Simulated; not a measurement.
# InGaSbAs: gaps of superlattices, part 3 of 3

How does the period move the gap in InGaSbAs, and do the levels of theory agree on it?

PBEsol, HSE06 and G0W0, plane waves, PAW. Known limits of the many-body steps: not at the basis limit; mesh may overstate the screening; no spin-orbit coupling; coarse k mesh.

So far. Step 9 (InGaSbAs, (InAs)4(GaSb)4 along [001]: PBEsol): At this level the bands touch or overlap. Step 10 (InGaSbAs, (InAs)4(GaSb)4 along [001]: G0W0): The gap on the mesh goes from 0.33 eV to 0.54 eV, a correction of +0.21 eV. Between the two edge states, bare exchange in place of the xc potential would open the gap by 3.97 eV, and correlation takes back 3.76 eV.

The structure was built from a prototype and need not be the compound's stable phase.

In doubt: masses and optical values from hybrid runs of this build are listed as unsure, which bears on the screening that GW takes from such a start.

## 11. InGaSbAs, (InAs)4(GaSb)4 along [001]: HSE06

This step: DFT, HSE06, plane waves, PAW.

File input.yaml:

```yaml
crystal:
  lattice:
    - [4.3242843625, 0.0, 0.0]
    - [0.0, 4.311558158, 0.0]
    - [0.0, 0.0, 24.3508292488]
  atoms:
    - { symbol: In, position: [0.0, 0.0, 0.0336366877] }
    - { symbol: As, position: [0.5, 0.0, 0.0956110235] }
    - { symbol: In, position: [0.5, 0.5, 0.1582505187] }
    - { symbol: As, position: [0.0, 0.5, 0.2202175609] }
    - { symbol: In, position: [0.0, 0.0, 0.2826697425] }
    - { symbol: As, position: [0.5, 0.0, 0.3447045049] }
    - { symbol: In, position: [0.5, 0.5, 0.4070319625] }
    - { symbol: As, position: [0.0, 0.5, 0.469649297] }
    - { symbol: Ga, position: [0.0, 0.0, 0.5235295982] }
    - { symbol: Sb, position: [0.5, 0.0, 0.5860242242] }
    - { symbol: Ga, position: [0.5, 0.5, 0.6486489668] }
    - { symbol: Sb, position: [0.0, 0.5, 0.7112173483] }
    - { symbol: Ga, position: [0.0, 0.0, 0.7740534395] }
    - { symbol: Sb, position: [0.5, 0.0, 0.8365281804] }
    - { symbol: Ga, position: [0.5, 0.5, 0.8995411687] }
    - { symbol: Sb, position: [0.0, 0.5, 0.9614606755] }
kpoints:
  mp_grid: { grid: [4, 4, 2] }
hamiltonian:
  xc: hse06
scf:
  occupations: { method: fermi_dirac, width: 0.03 }
  n_extra_bands: 9
output:
  eigenvalues: true
```

On the command line:

```
> dft run input.yaml --threads 3 --pin off --max-ram 92160MiB --backend cuda --events-out ev --progress --plain --runs-dir out --devices 1 --max-vram 13GiB  # rebuilt from the run's record
```

Numbers of over 12 decimals in the logs are rounded to 6 here.

What it wrote:

```text
[...]
GPUs: using 1 of 1 available (devices: 1).
[...]
GPU FFT provider: cuFFT
GPU libraries: cuBLAS 13.8.2, cuFFT 12.4.0, cuSOLVER 12.3.4
Crystal: 16 atoms, lattice volume = 454.007 Å³
Basis set: ecut = 420 eV, 8817 PW (Γ)
Bands: 121, of which v1, the nominal top of the filled ones, is band 112 counted from 1 (111 counted from 0)
Symmetry: 4 space group operations
[...]
k-points: 18 of 32
[...]
Fermi energy:    7.696988 eV
[...]
--- Band table (eV; the first three rows and the last of 18) ---
  k-point 0: bands = [... 108 lower, 6.7418, 7.3010, 7.3592, 7.5287, 7.8575, 8.9607, 9.0201, 9.1683, ... 5 higher]
  k-point 1: bands = [... 108 lower, 6.9226, 6.9304, 7.2938, 7.4915, 8.6190, 8.6681, 8.9636, 9.1437, ... 5 higher]
  k-point 2: bands = [... 108 lower, 6.6366, 6.6552, 6.7051, 7.0700, 8.9178, 8.9530, 9.5570, 9.7294, ... 5 higher]
  k-point 17: bands = [... 108 lower, 4.6134, 4.6203, 4.6236, 4.6692, 9.3593, 9.4133, 9.4484, 9.5126, ... 5 higher]
[key lines of the parts left out:]
Free energy (F): -82928.905356 eV
```

Elapsed: 68 s, on 1 × NVIDIA H100 80GB HBM3 (shared by 6 runs) with 3 threads of AMD EPYC 7R13 (Zen 3), shared host; peak memory 3.1 GiB; 97 s of CPU time.

Numbers from this step:

| Item | Value |
| --- | --- |
| gap | 0.3288 eV |
| valence top at | k = Γ |
| conduction bottom at | k = Γ |
| least direct gap | 0.3288 eV |

The gap stands +0.33 eV against PBEsol, and the conduction bottom moves to Γ.

## 12. InGaSbAs, (InAs)6(GaSb)6 along [001]: PBEsol

This step: DFT, PBEsol, plane waves, PAW.

File input.yaml:

```yaml
crystal:
  lattice:
    - [4.320823976, 0.0, 0.0]
    - [0.0, 4.3127731619, 0.0]
    - [0.0, 0.0, 36.5476087729]
  atoms:
    - { symbol: In, position: [0.0, 0.0, 0.0216514226] }
    - { symbol: As, position: [0.5, 0.0, 0.0629645634] }
    - { symbol: In, position: [0.5, 0.5, 0.104787842] }
    - { symbol: As, position: [0.0, 0.5, 0.14610577] }
    - { symbol: In, position: [0.0, 0.0, 0.1877964314] }
    - { symbol: As, position: [0.5, 0.0, 0.2291555762] }
    - { symbol: In, position: [0.5, 0.5, 0.2707750252] }
    - { symbol: As, position: [0.0, 0.5, 0.3121483498] }
    - { symbol: In, position: [0.0, 0.0, 0.3537056209] }
    - { symbol: As, position: [0.5, 0.0, 0.3951054912] }
    - { symbol: In, position: [0.5, 0.5, 0.4365825311] }
    - { symbol: As, position: [0.0, 0.5, 0.4783481374] }
    - { symbol: Ga, position: [0.0, 0.0, 0.514226947] }
    - { symbol: Sb, position: [0.5, 0.0, 0.5559196635] }
    - { symbol: Ga, position: [0.5, 0.5, 0.5976085241] }
    - { symbol: Sb, position: [0.0, 0.5, 0.6393872226] }
    - { symbol: Ga, position: [0.0, 0.0, 0.6811730209] }
    - { symbol: Sb, position: [0.5, 0.0, 0.7229040864] }
    - { symbol: Ga, position: [0.5, 0.5, 0.7647635285] }
    - { symbol: Sb, position: [0.0, 0.5, 0.8064937321] }
    - { symbol: Ga, position: [0.0, 0.0, 0.8484346984] }
    - { symbol: Sb, position: [0.5, 0.0, 0.890117042] }
    - { symbol: Ga, position: [0.5, 0.5, 0.9321751482] }
    - { symbol: Sb, position: [0.0, 0.5, 0.9734587525] }
kpoints:
  mp_grid: { grid: [6, 6, 1] }
  band_path:
    path:
      - [[0.0, 0.0, 0.0], [0.5, 0.0, 0.0], [0.5, 0.5, 0.0], [0.0, 0.5, 0.0], [0.0, 0.0, 0.0], [0.0, 0.0, 0.5], [0.5, 0.0, 0.5], [0.5, 0.5, 0.5], [0.0, 0.5, 0.5], [0.0, 0.0, 0.5]]
      - [[0.5, 0.0, 0.0], [0.5, 0.0, 0.5]]
      - [[0.0, 0.5, 0.0], [0.0, 0.5, 0.5]]
      - [[0.5, 0.5, 0.0], [0.5, 0.5, 0.5]]
    npoints: 10
hamiltonian:
  xc: pbesol
scf:
  occupations: { method: fermi_dirac, width: 0.02 }
  n_extra_bands: 12
output:
  eigenvalues: true
  write_density: true
  write_potential: true
  elf: true
  volumetric_format: npy
```

What it wrote:

```text
[...]
GPUs: using 1 of 1 available (devices: 1).
[...]
GPU FFT provider: cuFFT
GPU libraries: cuBLAS 13.8.2, cuFFT 12.4.0, cuSOLVER 12.3.4
Crystal: 24 atoms, lattice volume = 681.055 Å³
Basis set: ecut = 420 eV, 13243 PW (Γ)
Bands: 180, of which v1, the nominal top of the filled ones, is band 168 counted from 1 (167 counted from 0)
Symmetry: 4 space group operations
[...]
k-points: 16 of 36
[...]
--- Band table (eV; the first three rows and the last of 16) ---
  k-point 0: bands = [... 164 lower, 7.2938, 7.3006, 7.5031, 7.6029, 7.7034, 8.4697, 8.5327, 8.5638, ... 8 higher]
  k-point 1: bands = [... 164 lower, 7.1787, 7.1885, 7.2297, 7.4892, 8.4481, 8.5328, 8.8613, 8.8960, ... 8 higher]
  k-point 2: bands = [... 164 lower, 6.6841, 6.8357, 6.9513, 7.0947, 8.2528, 8.2731, 8.7764, 8.7829, ... 8 higher]
  k-point 15: bands = [... 164 lower, 5.1026, 5.1069, 5.1096, 5.1124, 8.7327, 8.7598, 8.8270, 8.8475, ... 8 higher]
[key lines of the parts left out:]
SCF converged after 9 iterations
Free energy (F): -122941.984726 eV
Fermi energy:    7.669081 eV
```

Elapsed: 30 s, on 1 × NVIDIA H100 80GB HBM3 (shared by 6 runs) with 3 threads; peak memory 1.8 GiB; 71 s of CPU time.

Numbers from this step:

* gap: 0.001315 eV
* valence top at: k = (0.000, 0.000, 0.250)
* conduction bottom at: k = (0.000, 0.000, 0.200)
* least direct gap: 0.02820 eV

At this level the bands touch or overlap.

The electronic bands at the labelled points (eV, zero at the top of the highest nominally filled band):

| point | band 165 | band 166 | band 167 | band 168 | band 169 | band 170 | band 171 | band 172 |
| --- | --- | --- | --- | --- | --- | --- | --- | --- |
| Γ | -0.41 | -0.40 | -0.20 | -0.10 | 0.00 | 0.77 | 0.83 | 0.86 |
| halfway | -0.88 | -0.71 | -0.52 | -0.21 | 0.63 | 0.86 | 1.01 | 1.02 |
| X | -1.19 | -1.18 | -1.15 | -0.59 | 0.28 | 0.41 | 0.89 | 1.01 |
| halfway | -1.95 | -1.91 | -1.88 | -1.88 | 1.55 | 1.62 | 1.64 | 1.64 |
| S | -2.60 | -2.59 | -2.59 | -2.59 | 1.03 | 1.06 | 1.13 | 1.15 |
| halfway | -1.95 | -1.94 | -1.93 | -1.91 | 1.58 | 1.63 | 1.64 | 1.66 |
| Y | -1.21 | -1.19 | -1.18 | -1.17 | 0.39 | 0.40 | 0.99 | 0.99 |
| halfway | -0.86 | -0.71 | -0.60 | -0.37 | 0.79 | 0.87 | 0.96 | 1.03 |
| Γ | -0.41 | -0.40 | -0.20 | -0.10 | 0.00 | 0.77 | 0.83 | 0.86 |
| halfway | -0.41 | -0.37 | -0.10 | 0.00 | 0.03 | 0.61 | 0.82 | 0.87 |
| Z | -0.37 | -0.35 | -0.11 | 0.00 | 0.32 | 0.34 | 0.82 | 0.87 |
| halfway | -0.78 | -0.75 | -0.51 | -0.21 | 0.56 | 0.85 | 0.98 | 1.25 |
| U | -1.19 | -1.18 | -1.15 | -0.59 | 0.35 | 0.54 | 0.68 | 0.70 |
| halfway | -1.95 | -1.92 | -1.88 | -1.87 | 1.53 | 1.62 | 1.62 | 1.65 |
| R | -2.65 | -2.63 | -2.61 | -2.61 | 1.05 | 1.08 | 1.20 | 1.26 |
| halfway | -1.94 | -1.94 | -1.92 | -1.91 | 1.56 | 1.62 | 1.65 | 1.65 |
| T | -1.21 | -1.19 | -1.18 | -1.17 | 0.53 | 0.54 | 0.64 | 0.64 |
| halfway | -0.80 | -0.74 | -0.56 | -0.37 | 0.66 | 0.82 | 1.12 | 1.24 |
| Z | -0.37 | -0.35 | -0.11 | 0.00 | 0.32 | 0.34 | 0.82 | 0.87 |
| jump to X | -1.19 | -1.18 | -1.15 | -0.59 | 0.28 | 0.41 | 0.89 | 1.01 |
| halfway | -1.19 | -1.18 | -1.15 | -0.59 | 0.31 | 0.46 | 0.78 | 0.81 |
| U | -1.19 | -1.18 | -1.15 | -0.59 | 0.35 | 0.54 | 0.68 | 0.70 |
| jump to Y | -1.21 | -1.19 | -1.18 | -1.17 | 0.39 | 0.40 | 0.99 | 0.99 |
| halfway | -1.21 | -1.19 | -1.18 | -1.17 | 0.44 | 0.45 | 0.79 | 0.79 |
| T | -1.21 | -1.19 | -1.18 | -1.17 | 0.53 | 0.54 | 0.64 | 0.64 |
| jump to S | -2.60 | -2.59 | -2.59 | -2.59 | 1.03 | 1.06 | 1.13 | 1.15 |

The cell holds 24 atoms: 6 In, 6 As, 6 Ga and 6 Sb. Its edges and angles: a = 4.321 Å, b = 4.313 Å, c = 36.548 Å, α = 90.0°, β = 90.0°, γ = 90.0°. It derives from InAs. Regions: InAs, 12 atoms (6 In and 6 As); GaSb, 12 atoms (6 Ga and 6 Sb). The structure's axis is c.

The structure was relaxed with PBEsol.

## 13. InGaSbAs, (InAs)6(GaSb)6 along [001]: HSE06

This step: DFT, HSE06, plane waves, PAW.

Changes to input.yaml since step 12:

```diff
@@ -31,14 +31,7 @@
 kpoints:
-  mp_grid: { grid: [6, 6, 1] }
-  band_path:
-    path:
-      - [[0.0, 0.0, 0.0], [0.5, 0.0, 0.0], [0.5, 0.5, 0.0], [0.0, 0.5, 0.0], [0.0, 0.0, 0.0], [0.0, 0.0, 0.5], [0.5, 0.0, 0.5], [0.5, 0.5, 0.5], [0.0, 0.5, 0.5], [0.0, 0.0, 0.5]]
-      - [[0.5, 0.0, 0.0], [0.5, 0.0, 0.5]]
-      - [[0.0, 0.5, 0.0], [0.0, 0.5, 0.5]]
-      - [[0.5, 0.5, 0.0], [0.5, 0.5, 0.5]]
-    npoints: 10
+  mp_grid: { grid: [4, 4, 1] }
 hamiltonian:
-  xc: pbesol
+  xc: hse06
 scf:
-  occupations: { method: fermi_dirac, width: 0.02 }
+  occupations: { method: fermi_dirac, width: 0.03 }
   n_extra_bands: 12
@@ -46,5 +39 @@
   eigenvalues: true
-  write_density: true
-  write_potential: true
-  elf: true
-  volumetric_format: npy
```

What it wrote:

```text
[...]
GPUs: using 1 of 1 available (devices: 1).
[...]
GPU FFT provider: cuFFT
GPU libraries: cuBLAS 13.8.2, cuFFT 12.4.0, cuSOLVER 12.3.4
Crystal: 24 atoms, lattice volume = 681.055 Å³
Basis set: ecut = 420 eV, 13243 PW (Γ)
Bands: 180, of which v1, the nominal top of the filled ones, is band 168 counted from 1 (167 counted from 0)
Symmetry: 4 space group operations
[...]
k-points: 9 of 16
[...]
Fermi energy:    7.703762 eV
[...]
--- Band table (eV; the first three rows and the last of 9) ---
  k-point 0: bands = [... 164 lower, 7.0803, 7.3049, 7.3965, 7.5485, 7.8588, 8.8460, 8.9426, 8.9900, ... 8 higher]
  k-point 1: bands = [... 164 lower, 6.6521, 6.6937, 6.8654, 7.1059, 8.9972, 9.0515, 9.1566, 9.2486, ... 8 higher]
  k-point 2: bands = [... 164 lower, 6.2081, 6.2254, 6.2402, 6.2769, 8.5940, 8.5979, 9.1690, 9.1790, ... 8 higher]
  k-point 8: bands = [... 164 lower, 4.6813, 4.6925, 4.6960, 4.7151, 9.1670, 9.1928, 9.2401, 9.2572, ... 8 higher]
[key lines of the parts left out:]
Free energy (F): -124393.406863 eV
```

It took 1.9 min on 1 × NVIDIA H100 80GB HBM3 (shared by 6 runs) with 3 threads; peak memory 3.5 GiB; 2.6 min of CPU time.

This step gave:

| Property | Result |
| --- | --- |
| gap | 0.3102 eV |
| valence top at | k = Γ |
| conduction bottom at | k = Γ |
| least direct gap | 0.3102 eV |

The gap stands +0.31 eV against PBEsol, and the valence top moves to Γ, and the conduction bottom moves to Γ.

## 14. The series together

Gaps in eV; G0W0 is the gap on the mesh, lowered by the amount that the mesh misses the start's edges, a rough step that assumes the same correction there; * marks bindings not settled in the k mesh.

| member | atoms | space group | PBEsol | HSE06 | spin-orbit change | G0W0 | exciton binding | GW time |
| --- | --- | --- | --- | --- | --- | --- | --- | --- |
| InGaSbAs, (InAs)1(GaSb)1 along [001] | 4 | Pmm2 | 0.00 | 0.19 | - | - | - | - |
| InGaSbAs, (InAs)2(GaSb)2 along [001] | 8 | Pmm2 | 0.00 | 0.29 | - | - | - | - |
| InGaSbAs, (InAs)3(GaSb)3 along [001] | 12 | Pmm2 | 0.00 | 0.32 | - | 0.51 | - | 4.6 min |
| InGaSbAs, (InAs)4(GaSb)4 along [001] | 16 | Pmm2 | 0.00 | 0.33 | - | 0.54 | - | 18 min |
| InGaSbAs, (InAs)6(GaSb)6 along [001] | 24 | Pmm2 | 0.00 | 0.31 | - | - | - | - |

## 15. What came out

```json
{"InGaSbAs, (InAs)1(GaSb)1 along [001]": "PBEsol 0.00, HSE06 0.19 eV", "InGaSbAs, (InAs)2(GaSb)2 along [001]": "PBEsol 0.00, HSE06 0.29 eV", "InGaSbAs, (InAs)3(GaSb)3 along [001]": "PBEsol 0.00, HSE06 0.32, G0W0 0.51 eV", "InGaSbAs, (InAs)4(GaSb)4 along [001]": "PBEsol 0.00, HSE06 0.33, G0W0 0.54 eV", "InGaSbAs, (InAs)6(GaSb)6 along [001]": "PBEsol 0.00, HSE06 0.31 eV"}
```

**Reading.** G0W0 lies +0.19 to +0.21 eV from HSE06 over the members, a nearly fixed distance. The G0W0 correction on the mesh lies between +0.19 and +0.21 eV for the least gap; direct gaps can shift otherwise. No sound G0W0 result stands for (InAs)1(GaSb)1 along [001], (InAs)2(GaSb)2 along [001] and (InAs)6(GaSb)6 along [001]: the run was not made, did not end or was set aside. The structures are generated and relaxed with symmetry kept; the mixed members are model cells. Bands and cutoff are finite, so the gap is not at the basis limit. The miss can reach some tenths of an eV and take either sign; the mesh is an error of its own. For (InAs)3(GaSb)3 along [001]: the 4×4×2 mesh is coarse for this cell (its supercell is 17 Å along the shortest edge). The RPA ε∞ on it, from the HSE06 start, is 35.75, 44.31 and 109.14; such meshes misread the long-range screening, most where the gap is narrow. The RPA ε∞ on this mesh reaches over 25; with a narrow direct gap a coarse mesh can overstate it, and the correction is then too small. The many-body steps are scalar-relativistic: spin-orbit coupling is not in them. For (InAs)4(GaSb)4 along [001]: the 4×4×2 mesh is coarse for this cell (its supercell is 17 Å along the shortest edge). The RPA ε∞ on it, from the HSE06 start, is 29.72, 37.56 and 78.08; such meshes misread the long-range screening, most where the gap is narrow.

[Paths, hosts, dates, memory and timing lines, banners, echoed tables and standing remarks are left out of the program output.]

[Logs are printed without paths, hosts, clocks, repeated set-up lines and the standing remarks that a program may print on its own settings, such as how far it seeks lower states.]

[Runs of the session that timed out or met a known fault of the program may be left out.]

[Cells called generated may have been cut or substituted from an entry of the Crystallography Open Database or the Materials Project.]

[Hosts, paths, dates, database ids (printed as entryN), source tags and the programs' standing remarks are cut or masked in the printed files.]
